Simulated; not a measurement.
Records of electronic-structure calculations.

```
! title: Effective band structure of Mg3MnBr8 (Mg on 75 % of the Mn sites, one arrangement)
! method: DFT, PBEsol, plane-wave PAW, default files, scalar-relativistic
! program: unnamed code
! settings of one run: cutoff 420 eV, 4×4×4 k-mesh, Fermi-Dirac occupations, smearing width 0.02 eV, collinear spin, photon energies (21.2, 40.8, 100, 1486.7, 5414.7) eV, gaussian fwhm 0.35 eV, lorentzian fwhm at zero 0.05 eV, sample temperature 300 K, light unpolarised, analyser angle 54.7 deg from the beam (unpolarised) or the polarisation (linear), emission gaussian fwhm 0.5 eV, DOS method Gaussian, spectral half width 0.08 eV, supercell matrix ([-1, 0, 1], [-1, 0, -1], [0, -2, 0]), primitive lattice ([3.81125, 0.0, 0.0], [-1.905625, 3.300639, 0.0], [0.0, 0.0, 6.25125]) Å, paw, starting moments 0 0 0 0 0 0 0 0 0 0 4 0 μB
! cost: 3 runs, 48 s in all on 8 threads of AMD EPYC 7B13 (Zen 3), shared host (the runs of this entry)
! notes: The structure was built from a prototype and need not be the compound’s stable phase. The run is spin-polarised, with a total moment of 5.00 μB a cell (absolute 5.01). The metal moments are parallel here, while many such compounds order antiferromagnetically, which changes gaps and band edges. Semilocal Kohn–Sham gaps are too small.
! least gap of the main run, on its meshes and path: 1.93 eV
! valence top among the solved points: -0.01 eV, weight 0.29 at (0.00, 0.00, 0.50) of the small cell's zone
! conduction bottom among the solved points: 1.93 eV, weight 0.28 at (0.50, 0.00, 0.00) of the small cell's zone
! weight of the stored levels near the edges (6 eV each way at most) held by levels of under half a state: 40 %, in 24.3 levels a point
! strongest listed peak within 13 eV of the zero, at 1486.7 eV: 1.9 eV binding, mostly Br 4p
! strongest listed peak within 13 eV of the zero, at 21.2 eV: 1.9 eV binding, mostly Br 4p
! Mn 3d centre of the filled part: -2.27 eV (5.4 states an atom)
CELL_PARAMETERS angstrom
-3.81125 0.00000 6.25125
-3.81125 0.00000 -6.25125
3.81125 -6.60128 0.00000
ATOMIC_POSITIONS crystal
Br 0.54813 0.78772 0.33397
Br 0.54674 0.78659 0.83333
Br 0.04625 0.28584 0.33397
Br 0.04620 0.28590 0.83209
Br 0.45326 0.21341 0.16667
Br 0.45187 0.21228 0.66603
Br 0.95380 0.71410 0.16791
Br 0.95375 0.71416 0.66603
Mg 0.50000 0.50000 0.50000
Mg 0.50000 0.50000 0.00000
Mn 0.00000 0.00000 0.50000
Mg 0.00000 0.00000 0.00000
```

[Logs are printed without paths, hosts, clocks, repeated set-up lines and the standing remarks that a program may print on its own settings, such as how far it seeks lower states.]

[Hosts, paths, dates, database ids (printed as entryN), source tags and the programs' standing remarks are cut or masked in the printed files.]

[Maps of the electrostatic potential energy from the program leave out the sawtooth potential of an applied field or a dipole correction, so their vacuum need not be flat; work functions include it.]
